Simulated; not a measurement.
# Calculated records

```xyz
8
Lattice="2.854 2.854 0.000 -2.854 2.854 0.000 0.000 0.000 11.333" Properties=species:S:1:pos:R:3 pbc="T T T" subject="(CdS)1(MgS)3 [001] superlattice, started as zinc blende: phonons and vibrational spectra" method="DFT PBEsol, scalar-relativistic, plane waves, PAW" program="unnamed code" settings_of_one_run="cutoff 420 eV, 8×8×2 k-mesh, fixed occupations" cost="4 runs, 8.2 min in all on 4 threads of Arm Neoverse V2, shared host (the runs of this entry)" notes="The structure was built from a prototype and need not be the compound’s stable phase. The program’s warnings: field response mesh resolution. With the field response the log warns that the k mesh is coarse for the force constants too, so the frequencies may not be converged. The starting cell was built on a prototype and not taken from a measurement, so the phase need not exist. With the macroscopic field of the longitudinal modes the top of the zone-centre spectrum lies at 407 cm⁻¹, against 389 cm⁻¹ without it. Averaged over orientations, the strongest Raman line at 532 nm and 300 K is at 60 cm⁻¹, among the modes without the field; their longitudinal partners can be Raman active too. These are harmonic frequencies at zero temperature: anharmonic shifts, linewidths and thermal expansion are left out." space_group_after_relaxation_within_0p01_a="P-4m2" volume_per_atom="23.1 Å³" gap_on_the_k_mesh="2.51 eV" highest_optical_mode_at_the_zone_centre_no_lo_to_term="389 cm⁻¹" top_of_the_zone_centre_spectrum_with_the_field="407 cm⁻¹" lowest_optical_zone_centre_mode="59.9 cm⁻¹" mean_high_frequency_dielectric_constant="4.58" mean_static_dielectric_constant="7.30" largest_born_charge_third_of_the_trace="1.98 e" imaginary_modes_at_gamma_the_only_wavevector_solved="none"
Cd    0.000    0.000    0.000
Mg    0.000    2.854    2.882
Mg    0.000    0.000    5.666
Mg    0.000    2.854    8.451
S     1.427    1.427    1.503
S     1.427    4.281    4.274
S     1.427    1.427    7.059
S     1.427    4.281    9.830
```

[Logs are printed without paths, hosts, clocks, repeated set-up lines and the standing remarks that a program may print on its own settings, such as how far it seeks lower states.]

[Hosts, paths, dates, database ids (printed as entryN), source tags and the programs' standing remarks are cut or masked in the printed files.]
